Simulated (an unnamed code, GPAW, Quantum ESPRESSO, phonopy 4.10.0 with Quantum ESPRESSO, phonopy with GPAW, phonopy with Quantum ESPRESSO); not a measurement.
# KTaO3 (Pm-3m): frozen phonons in the unit cell

Is this structure of KTaO3 (Pm-3m) stable at the zone centre, and do the programs agree?

Main program and level: Quantum ESPRESSO 7.5; DFT LDA, plane waves, GBRV ultrasoft pseudopotentials (first level).

## 1. Starting point

The structure is cubic, space group Pm-3m (No. 221). The conventional cell has a = 3.998 Å, b = 3.998 Å, c = 3.998 Å, α = 90.00°, β = 90.00°, γ = 90.00°. K has 12 O at 2.83 Å nearest. Nearest to Ta lie 6 O at 2.00 Å. Nearest to O lie 2 Ta at 2.00 Å and 4 K at 2.83 Å. Farther neighbours and most contacts between anions are not listed.

Coordinates:

```cif
data_structure
_symmetry_space_group_name_H-M 'P 1'
_symmetry_Int_Tables_number 1
_cell_length_a 3.9984
_cell_length_b 3.9984
_cell_length_c 3.9984
_cell_angle_alpha 90.000
_cell_angle_beta 90.000
_cell_angle_gamma 90.000
_cell_volume 63.92
loop_
_atom_site_label
_atom_site_type_symbol
_atom_site_fract_x
_atom_site_fract_y
_atom_site_fract_z
_atom_site_occupancy
K1 K 0.00000 0.00000 0.00000 1
Ta2 Ta 0.50000 0.50000 0.50000 1
O3 O 0.50000 0.50000 0.00000 1
O4 O 0.50000 0.00000 0.50000 1
O5 O 0.00000 0.50000 0.50000 1
```

## 2. A first look

A cheap run with smearing and empty bands tells whether the crystal has a gap, which sets the smearing width and the k meshes later on.

This step: DFT LDA, scalar-relativistic, plane waves, PAW; PAW set soft_1 (unnamed code).

Input file input.yaml:

```yaml
crystal:
  lattice:
    - [3.9984, 0.0, 0.0]
    - [0.0, 3.9984, 0.0]
    - [0.0, 0.0, 3.9984]
  atoms:
    - { symbol: K, position: [0.0, 0.0, 0.0] }
    - { symbol: Ta, position: [0.5, 0.5, 0.5] }
    - { symbol: O, position: [0.5, 0.5, 0.0] }
    - { symbol: O, position: [0.5, 0.0, 0.5] }
    - { symbol: O, position: [0.0, 0.5, 0.5] }
kpoints:
  mp_grid: { grid: [4, 4, 4] }
hamiltonian:
  xc: lda
  pseudopotentials: { kind: paw, paw: { folder: soft_1 }, xc_functional: pbe }
scf:
  occupations: { method: gaussian, width: 0.1 }
output:
  forces: true
  stress: true
  eigenvalues: true
```

Run with:

```
dft run input.yaml --threads 4 --pin off --max-ram 9216MiB --backend cpu --events-out ev --progress --plain --runs-dir out
```

Numbers of over 12 decimals in the logs are rounded to 6 here.

What it wrote:

```text
Engine: dft, aarch64-unknown-linux-gnu
Pseudopotentials: kind: paw
Pseudopotential: K, paw, valence charge 9, recommended cutoff 420 eV (normal), soft_1/K.paw
Pseudopotential: Ta, paw, valence charge 13, recommended cutoff 420 eV (normal), soft_1/Ta.paw
Pseudopotential: O, paw, valence charge 6, recommended cutoff 420 eV (normal), soft_1/O.paw
Functional definition: SPW92
  exchange = slater_x
  correlation = pw_c
Crystal: 5 atoms, lattice volume = 63.923 Å³
Basis set: ecut = 420 eV, 1237 PW (Γ)
Bands: 25, of which v1, the nominal top of the filled ones, is band 20 counted from 1 (19 counted from 0)
Symmetry: 48 space group operations
Space group: Pm-3m (ITA 221), of the structure as read, at distance tolerance 4.0e-5 Å
k-points: 10 of 64
Non-local potential: K, projectors of the file, l = 0: 3, l = 1: 2, l = 2: 2
Non-local potential: Ta, projectors of the file, l = 0: 3, l = 1: 2, l = 2: 2, l = 3: 1
[...]
--- Forces (eV/Å), atoms counted from 1 ---
  atom   1  K     -0.00000000     0.00000000    -0.00000000
  atom   2  Ta     0.00000000    -0.00000000     0.00000000
  atom   3  O      0.00000000     0.00000000     0.00000000
  atom   4  O      0.00000000    -0.00000000    -0.00000000
  atom   5  O      0.00000000     0.00000000    -0.00000000
  max |Σ_I F_I| component: 3.70e-29 eV/Å
--- Stress (GPa, compression-positive) ---
       -7.144073       0.000000       0.000000
        0.000000      -7.144073       0.000000
        0.000000       0.000000      -7.144073
  P = ⅓ Tr σ = -7.1441 GPa (-71.441 kbar)
--- Band table (eV; the first three rows and the last of 10) ---
  k-point 0: bands = [... 16 lower, 7.1746, 7.6053, 7.6053, 7.6053, 10.2854, 10.2854, 10.2854, 14.5517, ... 1 higher]
  k-point 1: bands = [... 16 lower, 6.5515, 6.9253, 7.4446, 7.4446, 10.3636, 11.7928, 11.7928, 14.9802, ... 1 higher]
  k-point 2: bands = [... 16 lower, 6.0720, 6.6979, 7.3794, 7.3794, 10.4454, 13.1470, 13.1470, 14.9960, ... 1 higher]
  k-point 9: bands = [... 16 lower, 4.3242, 8.2397, 8.2397, 8.2397, 14.5888, 14.5888, 14.5888, 16.9439, ... 1 higher]
[key lines of the parts left out:]
SCF converged after 8 iterations
Free energy (F): -12851.746151 eV
Fermi energy:    9.262634 eV
```

Elapsed: 0.6 s, on 4 threads of Arm Neoverse V1, shared host; peak memory 0.31 GiB; 1.7 s of CPU time.

Numbers from this step:

| Item | Value |
| --- | --- |
| pressure | -7.144 GPa |
| gap on the k-mesh | 2.046 eV |
| volume per atom | 12.78 Å³ |

A gap of 2.0 eV opens on this mesh, so the crystal is taken as an insulator; the start stands at -7.1 GPa.

## 3. Relaxing the cell, Quantum ESPRESSO LDA

A level has its own equilibrium cell, which is sought here; levels that aren't relaxed below take the first one's cell. Plane waves with GBRV ultrasoft potentials: the basis doesn't move with the atoms and converges with the cutoff.

This step: DFT LDA, plane waves, GBRV ultrasoft pseudopotentials (Quantum ESPRESSO 7.5).

Input file relax.py:

```python
import os
import numpy as np
from ase.io import read, write
from ase.calculators.espresso import Espresso, EspressoProfile
from ase.constraints import FixSymmetry
from ase.optimize import BFGS
from ase.filters import FrechetCellFilter

def calculator(label):
    return Espresso(profile=EspressoProfile(command='mpirun -n 4 pw.x -nk 4', pseudo_dir=os.path.abspath('pseudo')), directory=label,
                    pseudopotentials={'K': 'K.upf', 'Ta': 'Ta.upf', 'O': 'O.upf'}, kpts=(6, 6, 6),
                    input_data=dict(ecutwfc=61.0, ecutrho=366.0, occupations='smearing', smearing='gaussian', degauss=0.002, conv_thr=1e-10,
                                    mixing_beta=0.7, electron_maxstep=200, tprnfor=True, tstress=True, disk_io='none'))

atoms = read('POSCAR')
atoms.set_constraint(FixSymmetry(atoms, symprec=1e-3))
atoms.calc = calculator('relax')
opt = BFGS(FrechetCellFilter(atoms), trajectory='relax.traj')
if not opt.run(fmax=0.002, steps=80):
    raise RuntimeError('relaxation not converged')
print('cell', atoms.cell.cellpar().round(4), 'volume per atom', round(atoms.get_volume() / len(atoms), 4))
```

Input file POSCAR:

```
K  Ta O 
 1.0000000000000000
     3.9984000000000002    0.0000000000000000    0.0000000000000000
     0.0000000000000000    3.9984000000000002    0.0000000000000000
     0.0000000000000000    0.0000000000000000    3.9984000000000002
 K   Ta  O  
   1   1   3
Direct
  0.0000000000000000  0.0000000000000000  0.0000000000000000
  0.5000000000000000  0.5000000000000000  0.5000000000000000
  0.5000000000000000  0.5000000000000000  0.0000000000000000
  0.5000000000000000  0.0000000000000000  0.5000000000000000
  0.0000000000000000  0.5000000000000000  0.5000000000000000
```

Run with:

```
python relax.py
```

What it wrote:

```text
[clock times left out]
Step          Energy          fmax
BFGS:    0    -4031.818643        0.520911
BFGS:    1    -4031.829218        0.450660
BFGS:    2    -4031.858651        0.019226
BFGS:    3    -4031.858751        0.000557
cell [ 3.9561  3.9561  3.9561 90.     90.     90.    ] volume per atom 12.3828
```

Relaxation path:

```csv
step,energy less that of the first step (eV),volume (Å³)
1,0.0000,63.92
2,-0.0106,63.64
3,-0.0400,61.84
4,-0.0401,61.91
```

```
conventional cell, symmetrised  before  after  change
                         a (Å)   3.998  3.956  -1.1 %
                         b (Å)   3.998  3.956  -1.1 %
                         c (Å)   3.998  3.956  -1.1 %
              volume (Å³/atom)   12.78  12.38  -3.1 %
```

Final coordinates:

```cif
data_structure
_symmetry_space_group_name_H-M 'P 1'
_symmetry_Int_Tables_number 1
_cell_length_a 3.9561
_cell_length_b 3.9561
_cell_length_c 3.9561
_cell_angle_alpha 90.000
_cell_angle_beta 90.000
_cell_angle_gamma 90.000
_cell_volume 61.91
loop_
_atom_site_label
_atom_site_type_symbol
_atom_site_fract_x
_atom_site_fract_y
_atom_site_fract_z
_atom_site_occupancy
K1 K 0.00000 0.00000 0.00000 1
Ta2 Ta 0.50000 0.50000 0.50000 1
O3 O 0.50000 0.50000 0.00000 1
O4 O 0.50000 0.00000 0.50000 1
O5 O 0.00000 0.50000 0.50000 1
```

Numbers from this step:

```
volume per atom : 12.38 Å³
```

The cutoff is raised for this step, since the stress converges more slowly than the forces and a low one would shrink the cell.

## 4. Displaced cells, Quantum ESPRESSO LDA (own cell)

At the zone centre all cells move alike, so single atoms of the unit cell are moved, by 0.02 Å along the few directions that symmetry leaves unlike.

Input file forces.py:

```python
import os
import numpy as np
from ase.io import read, write
from ase.calculators.espresso import Espresso, EspressoProfile
from glob import glob

def calculator(label):
    return Espresso(profile=EspressoProfile(command='mpirun -n 4 pw.x -nk 4', pseudo_dir=os.path.abspath('pseudo')), directory=label,
                    pseudopotentials={'K': 'K.upf', 'Ta': 'Ta.upf', 'O': 'O.upf'}, kpts=(6, 6, 6),
                    input_data=dict(ecutwfc=45.0, ecutrho=270.0, occupations='smearing', smearing='gaussian', degauss=0.002, conv_thr=1e-10,
                                    mixing_beta=0.7, electron_maxstep=200, tprnfor=True, tstress=False, disk_io='none'))

forces = []
for name in sorted(glob('POSCAR-*')):
    atoms = read(name, format='vasp')
    atoms.calc = calculator(name.replace('POSCAR', 'disp'))
    forces.append(atoms.get_forces())
    print(name, 'energy', round(atoms.get_potential_energy(), 6), 'eV  largest force', round(float(abs(forces[-1]).max()), 5), 'eV/A', flush=True)
np.save('forces.npy', np.array(forces))
```

Input file POSCAR:

```
K  Ta O 
 1.0000000000000000
     3.9560620999999982    0.0000000000000000    0.0000000000000000
     0.0000000000000000    3.9560620999999982    0.0000000000000000
     0.0000000000000000    0.0000000000000000    3.9560620999999982
 K   Ta  O  
   1   1   3
Direct
  0.0000000000000000  0.0000000000000000  0.0000000000000000
  0.4999999999999999  0.4999999999999999  0.4999999999999999
  0.4999999999999999  0.4999999999999999  0.0000000000000000
  0.4999999999999999  0.0000000000000000  0.4999999999999999
  0.0000000000000000  0.4999999999999999  0.4999999999999999
```

Input file displace.py:

```python
import phonopy
from phonopy.interface.calculator import read_crystal_structure, write_supercells_with_displacements

cell, info = read_crystal_structure('POSCAR', interface_mode='vasp')
ph = phonopy.Phonopy(cell, supercell_matrix=[1, 1, 1], primitive_matrix='P')
ph.generate_displacements(distance=0.02)
write_supercells_with_displacements('vasp', ph.supercell, ph.supercells_with_displacements)
ph.save('phonopy_disp.yaml')
print(len(ph.supercells_with_displacements), 'displaced supercells of', len(ph.supercell), 'atoms')
```

Run with:

```
python displace.py
python forces.py
```

What it wrote:

```text
POSCAR-001 energy -4031.807385 eV  largest force 0.07824 eV/A
POSCAR-002 energy -4031.807419 eV  largest force 0.07924 eV/A
POSCAR-003 energy -4031.806266 eV  largest force 0.20294 eV/A
```

The largest force components lie between 0.078 and 0.20 eV/Å. The forces are taken at 45 Ry, well under the cutoff of the relaxation, so they carry a larger basis error.

## 5. From forces to phonons, Quantum ESPRESSO LDA (own cell)

Forces over shifts give the constants, symmetry fills in the rest, and the drift of the forces is removed so that the acoustic modes vanish at Γ.

Input file phonons.py:

```python
import numpy as np
import phonopy

ph = phonopy.load('phonopy_disp.yaml', produce_fc=False, is_nac=False)
f = np.load('forces.npy')
ph.forces = f - f.mean(axis=1, keepdims=True)
ph.produce_force_constants()
ph.symmetrize_force_constants()
ph.run_qpoints([[0, 0, 0]])
print('THz', np.round(ph.qpoints.frequencies[0], 3))
ph.set_irreps([0, 0, 0], degeneracy_tolerance=0.05)
ph.show_irreps()
```

Run with:

```
python phonons.py
```

What it wrote:

```text
THz [-0.     0.     0.     3.433  3.433  3.433  5.445  5.445  5.445  7.347
  7.347  7.347 16.9   16.9   16.9  ]

-------------------------------
  Irreducible representations
-------------------------------
q-point: [0. 0. 0.]
Point group: m-3m
Point group at q-point: m-3m

Original rotation matrices:

     1         2         3         4         5         6
 --------  --------  --------  --------  --------  --------
  1  0  0  -1  0  0   0 -1  0   0  1  0  -1  0  0   1  0  0
  0  1  0   0 -1  0   1  0  0  -1  0  0   0 -1  0   0  1  0
  0  0  1   0  0 -1   0  0  1   0  0 -1   0  0  1   0  0 -1

     7         8         9        10        11        12
 --------  --------  --------  --------  --------  --------
  0  1  0   0 -1  0   1  0  0  -1  0  0   0 -1  0   0  1  0
 -1  0  0   1  0  0   0 -1  0   0  1  0  -1  0  0   1  0  0
  0  0  1   0  0 -1   0  0 -1   0  0  1   0  0 -1   0  0  1

    13        14        15        16        17        18
 --------  --------  --------  --------  --------  --------
 -1  0  0   1  0  0   0  1  0   0 -1  0   0  0  1   0  0 -1
  0  1  0   0 -1  0   1  0  0  -1  0  0   1  0  0  -1  0  0
  0  0 -1   0  0  1   0  0 -1   0  0  1   0  1  0   0 -1  0

    19        20        21        22        23        24
 --------  --------  --------  --------  --------  --------
  0  0  1   0  0 -1   0  0  1   0  0 -1   0  0  1   0  0 -1
  0 -1  0   0  1  0  -1  0  0   1  0  0   0  1  0   0 -1  0
  1  0  0  -1  0  0   0 -1  0   0  1  0  -1  0  0   1  0  0

    25        26        27        28        29        30
 --------  --------  --------  --------  --------  --------
  0  0 -1   0  0  1   0  0 -1   0  0  1   0  0 -1   0  0  1
  1  0  0  -1  0  0   0 -1  0   0  1  0  -1  0  0   1  0  0
  0 -1  0   0  1  0  -1  0  0   1  0  0   0  1  0   0 -1  0

    31        32        33        34        35        36
 --------  --------  --------  --------  --------  --------
  0  0 -1   0  0  1   0  1  0   0 -1  0   1  0  0  -1  0  0
[...]
37        38        39        40        41        42
 --------  --------  --------  --------  --------  --------
[...]
43        44        45        46        47        48
 --------  --------  --------  --------  --------  --------
[...]
Transformation matrix:

 1.000  0.000  0.000
 0.000  1.000  0.000
 0.000  0.000  1.000

Rotation matrices after transformation matrix:

     E         i        C4        S4       C4^2       sgh
 --------  --------  --------  --------  --------  --------
[...]
C4        S4       C4^2       sgh       C2        sgd
 --------  --------  --------  --------  --------  --------
[...]
C4^2       sgh       C2        sgd       C3        S6
 --------  --------  --------  --------  --------  --------
[...]
C2        sgd       C3        S6        C4        S4
 --------  --------  --------  --------  --------  --------
[...]
C3        S6        C2        sgd       C3        S6
 --------  --------  --------  --------  --------  --------
[...]
C4        S4        C3        S6        C4        S4
 --------  --------  --------  --------  --------  --------
[...]
0  1  0   0 -1  0   0  0  1   0  0 -1   0  0  1   0  0 -1
  1  0  0  -1  0  0   1  0  0  -1  0  0   0 -1  0   0  1  0

    C3        S6        C2        sgd       C3        S6
 --------  --------  --------  --------  --------  --------
  0 -1  0   0  1  0  -1  0  0   1  0  0   0 -1  0   0  1  0
  0  0  1   0  0 -1   0  0  1   0  0 -1   0  0 -1   0  0  1
 -1  0  0   1  0  0   0  1  0   0 -1  0   1  0  0  -1  0  0

    C2        sgd       C3        S6        C4        S4
 --------  --------  --------  --------  --------  --------
 -1  0  0   1  0  0   0  1  0   0 -1  0   1  0  0  -1  0  0
  0  0 -1   0  0  1   0  0 -1   0  0  1   0  0 -1   0  0  1
  0 -1  0   0  1  0  -1  0  0   1  0  0   0  1  0   0 -1  0

Character table:

  1 (  -0.000): T1u
    ( 3,   0.0) ( 3, 180.0) ( 1,   0.0) ( 1, 180.0) ( 1, 180.0) ( 1,   0.0)
    ( 1,   0.0) ( 1, 180.0) ( 1, 180.0) ( 1,   0.0) ( 1, 180.0) ( 1,   0.0)
    ( 1, 180.0) ( 1,   0.0) ( 1, 180.0) ( 1,   0.0) ( 0,   0.0) ( 0,   0.0)
    ( 1, 180.0) ( 1,   0.0) ( 0,   0.0) ( 0,   0.0) ( 1,   0.0) ( 1, 180.0)
    ( 0,   0.0) ( 0,   0.0) ( 1, 180.0) ( 1,   0.0) ( 0,   0.0) ( 0,   0.0)
    ( 1,   0.0) ( 1, 180.0) ( 0,   0.0) ( 0,   0.0) ( 1,   0.0) ( 1, 180.0)
    ( 0,   0.0) ( 0,   0.0) ( 1, 180.0) ( 1,   0.0) ( 0,   0.0) ( 0,   0.0)
    ( 1, 180.0) ( 1,   0.0) ( 0,   0.0) ( 0,   0.0) ( 1,   0.0) ( 1, 180.0)

  4 (   3.433): T1u
    ( 3,   0.0) ( 3, 180.0) ( 1,   0.0) ( 1, 180.0) ( 1, 180.0) ( 1,   0.0)
    ( 1,   0.0) ( 1, 180.0) ( 1, 180.0) ( 1,   0.0) ( 1, 180.0) ( 1,   0.0)
    ( 1, 180.0) ( 1,   0.0) ( 1, 180.0) ( 1,   0.0) ( 0,   0.0) ( 0,   0.0)
    ( 1, 180.0) ( 1,   0.0) ( 0,   0.0) ( 0,   0.0) ( 1,   0.0) ( 1, 180.0)
    ( 0,   0.0) ( 0,   0.0) ( 1, 180.0) ( 1,   0.0) ( 0,   0.0) ( 0,   0.0)
    ( 1,   0.0) ( 1, 180.0) ( 0,   0.0) ( 0,   0.0) ( 1,   0.0) ( 1, 180.0)
    ( 0,   0.0) ( 0,   0.0) ( 1, 180.0) ( 1,   0.0) ( 0,   0.0) ( 0,   0.0)
    ( 1, 180.0) ( 1,   0.0) ( 0,   0.0) ( 0,   0.0) ( 1,   0.0) ( 1, 180.0)

  7 (   5.445): T1u
[...]
10 (   7.347): T2u
[...]
13 (  16.900): T1u
    ( 3,   0.0) ( 3, 180.0) ( 1,   0.0) ( 1, 180.0) ( 1, 180.0) ( 1,   0.0)
    ( 1,   0.0) ( 1, 180.0) ( 1, 180.0) ( 1,   0.0) ( 1, 180.0) ( 1,   0.0)
    ( 1, 180.0) ( 1,   0.0) ( 1, 180.0) ( 1,   0.0) ( 0,   0.0) ( 0,   0.0)
    ( 1, 180.0) ( 1,   0.0) ( 0,   0.0) ( 0,   0.0) ( 1,   0.0) ( 1, 180.0)
    ( 0,   0.0) ( 0,   0.0) ( 1, 180.0) ( 1,   0.0) ( 0,   0.0) ( 0,   0.0)
    ( 1,   0.0) ( 1, 180.0) ( 0,   0.0) ( 0,   0.0) ( 1,   0.0) ( 1, 180.0)
    ( 0,   0.0) ( 0,   0.0) ( 1, 180.0) ( 1,   0.0) ( 0,   0.0) ( 0,   0.0)
    ( 1, 180.0) ( 1,   0.0) ( 0,   0.0) ( 0,   0.0) ( 1,   0.0) ( 1, 180.0)
```

Worked out from the results:

| Quantity | Value |
| --- | --- |
| highest optical zone-centre mode (no LO-TO term) | 563.7 cm⁻¹ |
| lowest optical zone-centre mode | 114.5 cm⁻¹ |

No LO-TO term; unit eigenvectors of the mass-weighted matrix. Modes at Γ, with each element's share of the kinetic energy:

```
mode  frequency (cm⁻¹)  symmetry  K %  Ta %  O %
   1               0.0       T1u   15    68   18
   2               0.0       T1u   15    68   18
   3               0.0       T1u   15    68   18
   4             114.5       T1u    5    27   68
   5             114.5       T1u    5    27   68
   6             114.5       T1u    5    27   68
   7             181.6       T1u   80     5   15
   8             181.6       T1u   80     5   15
   9             181.6       T1u   80     5   15
  10             245.1       T2u    0     0  100
  11             245.1       T2u    0     0  100
  12             245.1       T2u    0     0  100
  13             563.7       T1u    0     0  100
  14             563.7       T1u    0     0  100
  15             563.7       T1u    0     0  100
```

Displacements in mode 4 (114.5 cm⁻¹), the largest set to 1:
```
K1   0.01  0.20 -0.28
Ta2 -0.01 -0.21  0.30
O3   0.03  0.71 -0.74
O4   0.03  0.53 -1.00
O5   0.03  0.71 -1.00
```

Displacements in mode 14 (563.7 cm⁻¹), the largest set to 1:
```
K1   0.00  0.00 -0.01
Ta2  0.00 -0.01 -0.02
O3   0.00 -0.17  1.00
O4   0.00  0.44 -0.40
O5   0.00 -0.17 -0.40
```

The lowest optical mode at Γ lies at 115 cm⁻¹.

## 6. Relaxing the cell, GPAW LDA

A level has its own equilibrium cell, which is sought here; levels that aren't relaxed below take the first one's cell. Plane waves don't move with the atoms and converge with the cutoff; the PAW setups add fixed atomic parts.

This step: DFT LDA, scalar-relativistic, plane waves, GPAW PAW setups (GPAW 26.7.0).

Input file relax.py:

```python
import os
import numpy as np
from ase.io import read, write
from gpaw import GPAW, PW, FermiDirac
from ase.constraints import FixSymmetry
from ase.optimize import BFGS
from ase.filters import FrechetCellFilter

def calculator(label):
    return GPAW(mode=PW(850), xc='LDA', kpts={'size': (6, 6, 6), 'gamma': True}, occupations=FermiDirac(0.01),
                convergence={'forces': 1e-4, 'density': 1e-7}, maxiter=200, txt=label + '.txt')

atoms = read('POSCAR')
atoms.set_constraint(FixSymmetry(atoms, symprec=1e-3))
atoms.calc = calculator('relax')
opt = BFGS(FrechetCellFilter(atoms), trajectory='relax.traj')
if not opt.run(fmax=0.002, steps=80):
    raise RuntimeError('relaxation not converged')
print('cell', atoms.cell.cellpar().round(4), 'volume per atom', round(atoms.get_volume() / len(atoms), 4))
```

POSCAR is that of step 4.

Run with:

```
mpirun -n 4 gpaw python relax.py
```

What it wrote:

```text
[clock times left out]
Step          Energy          fmax
BFGS:    0      -44.274740        0.114681
BFGS:    1      -44.275256        0.098455
BFGS:    2      -44.276598        0.000647
cell [ 3.9469  3.9469  3.9469 90.     90.     90.    ] volume per atom 12.2971
cell [ 3.9469  3.9469  3.9469 90.     90.     90.    ] volume per atom 12.2971
cell [ 3.9469  3.9469  3.9469 90.     90.     90.    ] volume per atom 12.2971
cell [ 3.9469  3.9469  3.9469 90.     90.     90.    ] volume per atom 12.2971
```

Step by step:

```csv
step,energy less that of the first step (eV),volume (Å³)
1,0.0000,61.91
2,-0.0005,61.85
3,-0.0019,61.49
```

```csv
"conventional cell, symmetrised",before,after,change
a (Å),3.956,3.947,-0.2 %
b (Å),3.956,3.947,-0.2 %
c (Å),3.956,3.947,-0.2 %
volume (Å³/atom),12.38,12.30,-0.7 %
```

The relaxed structure:

```cif
data_structure
_symmetry_space_group_name_H-M 'P 1'
_symmetry_Int_Tables_number 1
_cell_length_a 3.9469
_cell_length_b 3.9469
_cell_length_c 3.9469
_cell_angle_alpha 90.000
_cell_angle_beta 90.000
_cell_angle_gamma 90.000
_cell_volume 61.49
loop_
_atom_site_label
_atom_site_type_symbol
_atom_site_fract_x
_atom_site_fract_y
_atom_site_fract_z
_atom_site_occupancy
K1 K 0.00000 0.00000 0.00000 1
Ta2 Ta 0.50000 0.50000 0.50000 1
O3 O 0.50000 0.50000 0.00000 1
O4 O 0.50000 0.00000 0.50000 1
O5 O 0.00000 0.50000 0.50000 1
```

Worked out from the results:

| Quantity | Value |
| --- | --- |
| volume per atom | 12.30 Å³ |

Its volume is 0.7 % below that of the first level. The cutoff is raised for this step, since the stress converges more slowly than the forces and a low one would shrink the cell.

(Continued in part 2 of 2.)

[Host names and launcher messages were left out of these logs when they were recorded.]

[Logs are printed without paths, hosts, clocks, repeated set-up lines and the standing remarks that a program may print on its own settings, such as how far it seeks lower states.]

[Hosts, paths, dates, database ids (printed as entryN), source tags and the programs' standing remarks are cut or masked in the printed files.]
